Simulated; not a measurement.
**Transmission past a defect: armchair SiC nanoribbon (N = 3, H edges), vacancy of one edge or surface Si**

Aim: how much does this defect scatter, and at which energies?

Program: an electronic-structure code. Level of theory: DFT PBE, plane waves, PAW; relaxation of a wire's period, in the first sound run; inputs show where later runs differ. Results are calculated unless marked as measured.

### 1. Set-up

The cell holds 10 atoms: 3 Si, 3 C and 4 H. Its edges and angles: a = 12.560 Å, b = 7.000 Å, c = 5.370 Å, α = 90.0°, β = 90.0°, γ = 90.0°. Vacuum lies along a and b. The structure's axis is c.

### 2. Relaxation of atoms and period

Band widths follow the bond lengths, so the wire is relaxed first. The atoms and the third cell vector are free; the box across stays fixed as vacuum. A Fermi-Dirac smearing is set since the result may be a metal. The pressure printed is a third of the stress's trace over the whole box, vacuum included; only the stress along the axis is relaxed.

input.yaml

```yaml
crystal:
  lattice:
    - [12.56, 0.0, 0.0]
    - [0.0, 7.0, 0.0]
    - [0.0, 0.0, 5.37]
  atoms:
    - { symbol: Si, position: [0.376572936, 0.5, 0.0] }
    - { symbol: Si, position: [0.623417756, 0.5, 0.0] }
    - { symbol: C, position: [0.376572936, 0.5, 0.333333333] }
    - { symbol: C, position: [0.623417756, 0.5, 0.333333333] }
    - { symbol: H, position: [0.302795294, 0.5, 0.432960894] }
    - { symbol: H, position: [0.697195398, 0.5, 0.432960894] }
    - { symbol: Si, position: [0.499995346, 0.5, 0.5] }
    - { symbol: C, position: [0.499995346, 0.5, 0.833333333] }
    - { symbol: H, position: [0.27866242, 0.5, 0.867783985] }
    - { symbol: H, position: [0.721328272, 0.5, 0.867783985] }
kpoints:
  mp_grid: { grid: [1, 1, 15] }
scf:
  occupations: { method: fermi_dirac, width: 0.05 }
hamiltonian:
  xc: pbe
relax:
  cell: { fix: [a, b, alpha, beta, gamma] }
  max_steps: 60
```

Command:

```bash
$ dft run input.yaml --threads 4 --pin off --max-ram 16384MiB --backend cpu --events-out ev --progress --plain --runs-dir out
```

Numbers of over 12 decimals in the logs are rounded to 6 here.

What it wrote:

```text
Engine: dft, aarch64-unknown-linux-gnu
Pseudopotentials: kind: paw
Pseudopotential: Si, paw, valence charge 4, recommended cutoff 420 eV (normal), Si.paw
Pseudopotential: C, paw, valence charge 4, recommended cutoff 420 eV (normal), C.paw
Pseudopotential: H, paw, valence charge 1, recommended cutoff 420 eV (normal), H.paw
Functional definition: PBE
  parameter kappa = 0.804
  parameter beta = 0.066725
  exchange = pbe_x(kappa = kappa, mu = beta*pi^2/3)
  correlation = pbe_c(beta = beta)
Crystal: 10 atoms, lattice volume = 472.130 Å³
Basis set: ecut = 420 eV, 9203 PW (Γ), exchange–correlation on 180×96×72 points (8 copies of the dense FFT grid, shifted against one another)
Bands: 24, of which v1, the nominal top of the filled ones, is band 14 counted from 1 (13 counted from 0)
Symmetry: 4 space group operations
Space group: Pmm2 (ITA 25), of the structure as read, at distance tolerance 7.8e-5 Å
k-points: 8 of 15 (time reversal used)
Non-local potential: Si, projectors of the file, l = 0: 2, l = 1: 2, l = 2: 2
Non-local potential: C, projectors of the file, l = 0: 2, l = 1: 2, l = 2: 1
Non-local potential: H, projectors of the file, l = 0: 2, l = 1: 1
PAW form: soft (Blöchl's): semilocal exchange-correlation on the pseudo side does not see the compensation charge
PAW one-centre angular grid: Si, 110 points (default); XC on 64 Gauss nodes
PAW one-centre angular grid: C, 110 points (default); XC on 64 Gauss nodes
PAW one-centre angular grid: H, 110 points (default); XC on 64 Gauss nodes
Initial density: superposition of atomic densities (neutral atoms: chi_scale 0, normalization atom), corrected by the library's trained network
Initial wavefunctions: pseudopotential atomic-orbital guess
Functional: x = pbe(κ = 0.804, μ = 0.219515), c = pbe(β = 0.066725)
SCF iter   1: F=—  HF=-2720.753707 eV  |F-HF|=—  |Δ(HF+E_count)|=         —  Δρ=2.03e-3  dr2=2.42e-2  ethr=1.77e-3  ⟨swp⟩=9.1  Hψ=1362  notcnv=0  defer=5
preconditioner: auto → Resta (q_TF=auto, 1.704 Å⁻¹)  ε∞=1.8  [insulator: Δε(μ)=2.285 eV  Ē_g=10.134 eV  σ=0.050 eV  W_gap=1.00  n_scr=38 (ndim 8)  ℏωp=9.0 eV  f_vac=0.629  D(μ)=0.00/eV (n_scr^D=0)  ε∞_Penn≈1.8  vacuum switching on, ρ_ref=7.4e-3 e/Å³]
SCF iter   2: F=—  HF=-2720.765944 eV  |F-HF|=—  |Δ(HF+E_count)|=   1.22e-2  Δρ=9.42e-4  dr2=5.39e-3  ethr=8.64e-5  ⟨swp⟩=2.5  Hψ=375  notcnv=0  defer=35
SCF iter   3: F=—  HF=-2720.770142 eV  |F-HF|=—  |Δ(HF+E_count)|=   4.20e-3  Δρ=5.32e-4  dr2=1.56e-3  ethr=1.92e-5  ⟨swp⟩=2.6  Hψ=310  notcnv=0  defer=35
SCF iter   4: F=—  HF=-2720.771080 eV  |F-HF|=—  |Δ(HF+E_count)|=   9.37e-4  Δρ=9.13e-5  dr2=4.75e-5  ethr=5.59e-6  ⟨swp⟩=2.9  Hψ=314  notcnv=0  defer=35
SCF iter   5: F=—  HF=-2720.771418 eV  |F-HF|=—  |Δ(HF+E_count)|=   3.38e-4  Δρ=3.28e-5  dr2=5.31e-6  ethr=1.70e-7  ⟨swp⟩=2.0  Hψ=289  notcnv=0  defer=35
SCF iter   6: F=—  HF=-2720.771426 eV  |F-HF|=—  |Δ(HF+E_count)|=   8.19e-6  Δρ=1.24e-5  dr2=1.15e-6  ethr=1.90e-8  ⟨swp⟩=2.0  Hψ=265  notcnv=0  defer=35
SCF iter   7: F=—  HF=-2720.771426 eV  |F-HF|=—  |Δ(HF+E_count)|=   5.63e-7  Δρ=6.09e-6  dr2=2.51e-7  ethr=4.10e-9  ⟨swp⟩=2.1  Hψ=262  notcnv=0  defer=35
SCF iter   8: F=-2720.771427 eV  HF=-2720.771426 eV  |F-HF|=1.18e-8  |Δ(HF+E_count)|=   2.61e-8  Δρ=1.37e-6  dr2=7.08e-9  ethr=3.57e-10  ⟨swp⟩=5.0  Hψ=615  notcnv=0
SCF 1 converged in 8 iterations: F = -2720.771427 eV  dr2 = 7.08e-9
  greatest PAW one-centre occupation: 0.652 electrons in one spin orbital (limit 2), on the C atom at site 3 (counted from 0), in its partial waves of l = 0
relax step   1: F+E_penalty+E_count = -2720.77142651 eV  Δ(F+E_penalty+E_count) = +0.000e0 eV  max|allowed force component| = 1.907e0 eV/Å  Δτ_max = 0.0000 Å  P = +0.203 GPa  Ω = 472.130 Å³  fix = [a, b, alpha, beta, gamma]  reactions: a +0.621, b +0.232 GPa  (8 SCF iters, dr2 threshold 1.00e-7 eV, accepted)
Crystal: 10 atoms, lattice volume = 476.411 Å³
Basis set: ecut = 420 eV, 9305 PW (Γ), exchange–correlation on 180×96×72 points (8 copies of the dense FFT grid, shifted against one another)
Initial density: handed on by an earlier stage of this run
Initial wavefunctions: those handed on with the density
iter 1 solved again at ethr=9.28e-5 eV; its pass at ethr=3.10e-3 eV (dr2=2.60e-2 eV) is discarded
SCF iter   1: F=—  HF=-2720.950088 eV  |F-HF|=—  |Δ(HF+E_count)|=         —  Δρ=2.83e-3  dr2=2.64e-2  ethr=9.28e-5  ⟨swp⟩=2.4  Hψ=1258  notcnv=0
preconditioner: auto → Resta (q_TF=auto, 1.701 Å⁻¹)  ε∞=1.8  [insulator: Δε(μ)=2.354 eV  Ē_g=10.121 eV  σ=0.050 eV  W_gap=1.00  n_scr=38 (ndim 8)  ℏωp=9.0 eV  f_vac=0.631  D(μ)=0.00/eV (n_scr^D=0)  ε∞_Penn≈1.8  vacuum switching on, ρ_ref=7.4e-3 e/Å³]
SCF iter   2: F=—  HF=-2720.944608 eV  |F-HF|=—  |Δ(HF+E_count)|=   5.48e-3  Δρ=1.25e-3  dr2=4.68e-3  ethr=9.28e-5  ⟨swp⟩=2.6  Hψ=283  notcnv=0
SCF iter   3: F=—  HF=-2720.944163 eV  |F-HF|=—  |Δ(HF+E_count)|=   4.45e-4  Δρ=3.26e-4  dr2=5.89e-4  ethr=1.67e-5  ⟨swp⟩=2.6  Hψ=309  notcnv=0
SCF iter   4: F=—  HF=-2720.944436 eV  |F-HF|=—  |Δ(HF+E_count)|=   2.73e-4  Δρ=1.25e-4  dr2=1.03e-4  ethr=2.10e-6  ⟨swp⟩=2.0  Hψ=287  notcnv=0
SCF iter   5: F=—  HF=-2720.944422 eV  |F-HF|=—  |Δ(HF+E_count)|=   1.37e-5  Δρ=3.25e-5  dr2=4.38e-6  ethr=3.67e-7  ⟨swp⟩=2.1  Hψ=260  notcnv=0
SCF iter   6: F=—  HF=-2720.944424 eV  |F-HF|=—  |Δ(HF+E_count)|=   1.92e-6  Δρ=1.39e-5  dr2=1.13e-6  ethr=3.57e-9  ⟨swp⟩=5.6  Hψ=639  notcnv=0
SCF iter   7: F=-2720.944424 eV  HF=-2720.944424 eV  |F-HF|=2.80e-8  |Δ(HF+E_count)|=   3.13e-8  Δρ=3.64e-6  dr2=5.20e-8  ethr=3.57e-9  ⟨swp⟩=5.0  Hψ=606  notcnv=0
SCF 2 converged in 7 iterations: F = -2720.944424 eV  dr2 = 5.20e-8
  greatest PAW one-centre occupation: 0.653 electrons in one spin orbital (limit 2), on the C atom at site 2 (counted from 0), in its partial waves of l = 0
relax step   2: F+E_penalty+E_count = -2720.94442428 eV  Δ(F+E_penalty+E_count) = -1.730e-1 eV  max|allowed force component| = 7.861e-1 eV/Å  Δτ_max = 0.0435 Å  P = +0.044 GPa  Ω = 476.411 Å³  energy of the carried Pulay correction = -1.452e-3 eV  fix = [a, b, alpha, beta, gamma]  reactions: a +0.199, b +0.221 GPa  (7 SCF iters, dr2 threshold 1.00e-6 eV, accepted)
Crystal: 10 atoms, lattice volume = 478.333 Å³
Basis set: ecut = 420 eV, 9321 PW (Γ), exchange–correlation on 180×96×72 points (8 copies of the dense FFT grid, shifted against one another)
iter 1 solved again at ethr=5.88e-5 eV; its pass at ethr=3.10e-3 eV (dr2=1.65e-2 eV) is discarded
SCF iter   1: F=—  HF=-2720.979055 eV  |F-HF|=—  |Δ(HF+E_count)|=         —  Δρ=2.18e-3  dr2=1.76e-2  ethr=5.88e-5  ⟨swp⟩=2.5  Hψ=1077  notcnv=0
preconditioner: auto → Resta (q_TF=auto, 1.700 Å⁻¹)  ε∞=1.8  [insulator: Δε(μ)=2.400 eV  Ē_g=10.156 eV  σ=0.050 eV  W_gap=1.00  n_scr=38 (ndim 8)  ℏωp=9.0 eV  f_vac=0.630  D(μ)=0.00/eV (n_scr^D=0)  ε∞_Penn≈1.8  vacuum switching on, ρ_ref=7.5e-3 e/Å³]
SCF iter   2: F=—  HF=-2720.975273 eV  |F-HF|=—  |Δ(HF+E_count)|=   3.78e-3  Δρ=8.92e-4  dr2=2.67e-3  ethr=5.88e-5  ⟨swp⟩=2.1  Hψ=273  notcnv=0
SCF iter   3: F=—  HF=-2720.975107 eV  |F-HF|=—  |Δ(HF+E_count)|=   1.66e-4  Δρ=4.39e-4  dr2=8.62e-4  ethr=9.54e-6  ⟨swp⟩=2.0  Hψ=290  notcnv=0
SCF iter   4: F=—  HF=-2720.975331 eV  |F-HF|=—  |Δ(HF+E_count)|=   2.24e-4  Δρ=1.17e-4  dr2=5.42e-5  ethr=3.08e-6  ⟨swp⟩=2.1  Hψ=275  notcnv=0
SCF iter   5: F=—  HF=-2720.975334 eV  |F-HF|=—  |Δ(HF+E_count)|=   2.28e-6  Δρ=2.42e-5  dr2=2.57e-6  ethr=1.94e-7  ⟨swp⟩=2.2  Hψ=288  notcnv=0
SCF iter   6: F=-2720.975334 eV  HF=-2720.975334 eV  |F-HF|=1.91e-7  |Δ(HF+E_count)|=   9.11e-7  Δρ=1.01e-5  dr2=5.64e-7  ethr=3.57e-9  ⟨swp⟩=5.5  Hψ=654  notcnv=0
SCF 3 converged in 6 iterations: F = -2720.975334 eV  dr2 = 5.64e-7
  greatest PAW one-centre occupation: 0.654 electrons in one spin orbital (limit 2), on the C atom at site 2 (counted from 0), in its partial waves of l = 0
relax step   3: F+E_penalty+E_count = -2720.97533423 eV  Δ(F+E_penalty+E_count) = -3.091e-2 eV  max|allowed force component| = 7.345e-2 eV/Å  Δτ_max = 0.0257 Å  P = +0.108 GPa  Ω = 478.333 Å³  energy of the carried Pulay correction = -2.100e-3 eV  fix = [a, b, alpha, beta, gamma]  reactions: a +0.056, b +0.214 GPa  (6 SCF iters, dr2 threshold 1.00e-6 eV, accepted)
[...]
relax step   4: F+E_penalty+E_count = -2720.97584425 eV  Δ(F+E_penalty+E_count) = -5.100e-4 eV  max|allowed force component| = 1.430e-2 eV/Å  Δτ_max = 0.0043 Å  P = +0.073 GPa  Ω = 478.401 Å³  energy of the carried Pulay correction = -2.123e-3 eV  fix = [a, b, alpha, beta, gamma]  reactions: a +0.004, b +0.214 GPa  (5 SCF iters, dr2 threshold 3.37e-7 eV, accepted)
[...]
relax step   5: F+E_penalty+E_count = -2720.97586606 eV  Δ(F+E_penalty+E_count) = -2.182e-5 eV  max|allowed force component| = 8.973e-3 eV/Å  Δτ_max = 0.0021 Å  P = +0.070 GPa  Ω = 478.473 Å³  energy of the carried Pulay correction = -2.147e-3 eV  fix = [a, b, alpha, beta, gamma]  reactions: a -0.003, b +0.214 GPa  (5 SCF iters, dr2 threshold 1.28e-8 eV, accepted)
Basis set: ecut = 420 eV, 9325 PW (Γ), exchange–correlation on 180×96×80 points (8 copies of the dense FFT grid, shifted against one another)
Initial wavefunctions: pseudopotential atomic-orbital guess (no wavefunctions were taken with the density)
iter 1 solved again at ethr=2.76e-6 eV; its pass at ethr=3.10e-3 eV (dr2=7.72e-4 eV) is discarded
SCF iter   1: F=—  HF=-2720.976973 eV  |F-HF|=—  |Δ(HF+E_count)|=         —  Δρ=5.46e-5  dr2=8.53e-7  ethr=2.76e-6  ⟨swp⟩=3.0  Hψ=1849  notcnv=0
eigensolver tolerance schedule: the retry pair's looser diagonalisation over-reported the residual by 904.57 of it (diagonalisation noise at 4.15 of the residual, at the tolerance the schedule requests for it); recorded, not acted on — ethr = c·dr2/N_el stays at c = 1.0e-1
preconditioner: auto → Resta (q_TF=auto, 1.700 Å⁻¹)  ε∞=1.8  [insulator: Δε(μ)=2.398 eV  Ē_g=10.151 eV  σ=0.050 eV  W_gap=1.00  n_scr=38 (ndim 8)  ℏωp=9.0 eV  f_vac=0.629  D(μ)=0.00/eV (n_scr^D=0)  ε∞_Penn≈1.8  vacuum switching on, ρ_ref=7.5e-3 e/Å³]
SCF iter   2: F=—  HF=-2720.977762 eV  |F-HF|=—  |Δ(HF+E_count)|=   7.89e-4  Δρ=2.73e-5  dr2=1.83e-7  ethr=3.05e-9  ⟨swp⟩=3.0  Hψ=366  notcnv=0
SCF iter   3: F=—  HF=-2720.978111 eV  |F-HF|=—  |Δ(HF+E_count)|=   3.50e-4  Δρ=4.40e-6  dr2=1.37e-8  ethr=6.52e-10  ⟨swp⟩=2.0  Hψ=304  notcnv=0
SCF iter   4: F=—  HF=-2720.978127 eV  |F-HF|=—  |Δ(HF+E_count)|=   1.61e-5  Δρ=5.59e-7  dr2=1.45e-9  ethr=4.88e-11  ⟨swp⟩=2.0  Hψ=304  notcnv=0
SCF iter   5: F=—  HF=-2720.978128 eV  |F-HF|=—  |Δ(HF+E_count)|=   7.75e-8  Δρ=2.78e-7  dr2=5.16e-10  ethr=5.19e-12  ⟨swp⟩=2.0  Hψ=304  notcnv=0
SCF iter   6: F=-2720.978128 eV  HF=-2720.978128 eV  |F-HF|=2.92e-10  |Δ(HF+E_count)|=  2.01e-10  Δρ=9.90e-8  dr2=6.40e-11  ethr=1.00e-12  ⟨swp⟩=3.4  Hψ=730  notcnv=0
SCF 6 converged in 6 iterations: F = -2720.978128 eV  dr2 = 6.40e-11
relax step   6: F+E_penalty+E_count = -2720.97812753 eV  Δ(F+E_penalty+E_count) = -2.261e-3 eV  max|allowed force component| = 9.770e-3 eV/Å  Δτ_max = 0.0000 Å  P = +0.074 GPa  Ω = 478.473 Å³  fix = [a, b, alpha, beta, gamma]  reactions: a -0.003, b +0.217 GPa  stress off target by 8.37e-3 GPa on what of the cell is left free  SCF on the basis re-selected at this cell (its energy is not comparable with the rows above)  (6 SCF iters)
basis re-selected at this cell: Δ(F+E_penalty+E_count) = -2.261e-3 eV, ΔP = +0.004 GPa vs the last step (what re-selecting the basis moved, of the pressure what is left beyond the Pulay correction that the steps carried, after the strain that the cell walked since its last selection, with what the two solves' SCF thresholds leave and, on support functions, any second-order correction that the steps lacked; it is no measure of the basis error at this ecutwfc). The dense FFT grid was sized anew with the basis: this SCF ran on 90×48×40 points, the steps before it on 90×48×36, so part of this shift can come from that change (see relax.cell in the input reference). [rest of the remark cut]
SCF converged after 6 iterations
Free energy (F): -2720.978128 eV
Harris-Foulkes:  -2720.978128 eV  (|F-HF|=2.92e-10)
Internal energy: -2720.978128 eV  (E = F + TS)
E sigma→0 (E₀):  -2720.978128 eV
Fermi energy:    -1.754729 eV
--- Per-component energies (eV) ---
  E_band       = -234.938525
  E_kinetic    = 445.411447
  E_local      = -2917.387709  (includes V_loc(G=0)·N_el)
  E_nonlocal   = 165.528729
  E_hartree    = 1232.018574
  E_xc         = -343.894942
  E_vxc        = -362.300016  (∫ρ·V_xc dr)
  E_paw        = -1838.444856  (= ΣΔE_a)
  E_vpaw       = -30.222989  (= ΣTr[D̂ρ^β])
  E_aug_tail   = -0.005073  (compensation charges beyond the density's cutoff)
  E_ewald      = 535.795703
  E_smearing   = -0.000000  (= −TS)
  E_closure    = 0.000000  (closes the sum)
  Σ components = -2720.978128   (vs F -2720.978128, Δ=0.00e0)
--- Forces (eV/Å), atoms counted from 1 ---
  atom   1  Si    -0.00633950     0.00000000    -0.00364962
  atom   2  Si     0.00633950     0.00000000    -0.00364962
  atom   3  C      0.00412587     0.00000000     0.00977015
  atom   4  C     -0.00412587     0.00000000     0.00977015
  atom   5  H     -0.00084139     0.00000000    -0.00664259
  atom   6  H      0.00084139     0.00000000    -0.00664259
  atom   7  Si     0.00000000     0.00000000    -0.00563072
  atom   8  C      0.00000000     0.00000000     0.00030940
  atom   9  H      0.00427992     0.00000000     0.00318357
  atom  10  H     -0.00427992     0.00000000     0.00318357
  max |Σ_I F_I| component: 1.70e-6 eV/Å
--- Stress (GPa, compression-positive) ---
       -0.003143       0.000000       0.000000
        0.000000       0.217047       0.000000
        0.000000       0.000000       0.008371
  P = ⅓ Tr σ = 0.0741 GPa (0.741 kbar)
--- Relaxed structure (5 steps of the walk, 5 accepted, 1 SCFs on fresh bases) ---
  F+E_penalty+E_count = -2720.97812753 eV   max|allowed force component| = 9.770e-3 eV/Å   (the final SCF, on the basis selected at the relaxed cell)
  cell:  # Å, volume = 478.4730 Å³
    - [12.56, 0.0, 0.0]
    - [0.0, 7.0, 0.0]
    - [0.0, 0.0, 5.442141]
  atoms:
    - { symbol: Si, position: [0.380746, 0.5, 0.00837258] }
    - { symbol: Si, position: [0.619245, 0.5, 0.00837258] }
    - { symbol: C, position: [0.379023, 0.5, 0.329568] }
    - { symbol: C, position: [0.620968, 0.5, 0.329568] }
    - { symbol: H, position: [0.302206, 0.5, 0.423350] }
    - { symbol: H, position: [0.697785, 0.5, 0.423350] }
    - { symbol: Si, position: [0.499995, 0.5, 0.499894] }
    - { symbol: C, position: [0.499995, 0.5, 0.831325] }
    - { symbol: H, position: [0.277266, 0.5, 0.873845] }
    - { symbol: H, position: [0.722725, 0.5, 0.873845] }
```

The job ended after 11 s (4 threads of Arm Neoverse V2, shared host; peak memory 0.67 GiB; 40 s of CPU time).

Relaxation path:

| step | energy less that of the first step (eV) | largest force component (eV/Å) | pressure (GPa) | volume (Å³) |
| --- | --- | --- | --- | --- |
| 1 | 0.0000 | 1.9068 | 0.20 | 472.13 |
| 2 | -0.1730 | 0.7861 | 0.04 | 476.41 |
| 3 | -0.2039 | 0.0735 | 0.11 | 478.33 |
| 4 | -0.2044 | 0.0143 | 0.07 | 478.40 |
| 5 | -0.2044 | 0.0090 | 0.07 | 478.47 |
| 6* | -0.2067 | 0.0098 | 0.07 | 478.47 |

Relaxation steps marked * repeat the geometry before them on a plane-wave basis chosen anew for their cell, so energy and pressure can jump there.

Forces are held to the 4 operations that the run works with; a distortion that breaks them can't arise in this run.

| cell as run | before | after | change |
| --- | --- | --- | --- |
| c (Å) | 5.370 | 5.442 | +1.3 % |

The atoms that moved most (Å, along periodic axes as changes of fractional coordinates times the final cell, across vacuum about the mean position):

| atom | dx | dy | dz | length |
| --- | --- | --- | --- | --- |
| Si2 | -0.052 | 0.000 | 0.046 | 0.069 |
| Si1 | 0.052 | 0.000 | 0.046 | 0.069 |
| H6 | 0.007 | 0.000 | -0.052 | 0.053 |
| H5 | -0.007 | 0.000 | -0.052 | 0.053 |
| H9 | -0.018 | 0.000 | 0.033 | 0.037 |
| H10 | 0.018 | 0.000 | 0.033 | 0.037 |
| C3 | 0.031 | 0.000 | -0.020 | 0.037 |
| C4 | -0.031 | 0.000 | -0.020 | 0.037 |

This step gave:

| Property | Result |
| --- | --- |
| cell length along the wire | 5.442 Å |

The cell's length comes to 5.442 Å with spin left out.

(Part 1 of 4 ends here.)

[Logs are printed without paths, hosts, clocks, repeated set-up lines and the standing remarks that a program may print on its own settings, such as how far it seeks lower states.]

[Hosts, paths, dates, database ids (printed as entryN), source tags and the programs' standing remarks are cut or masked in the printed files.]
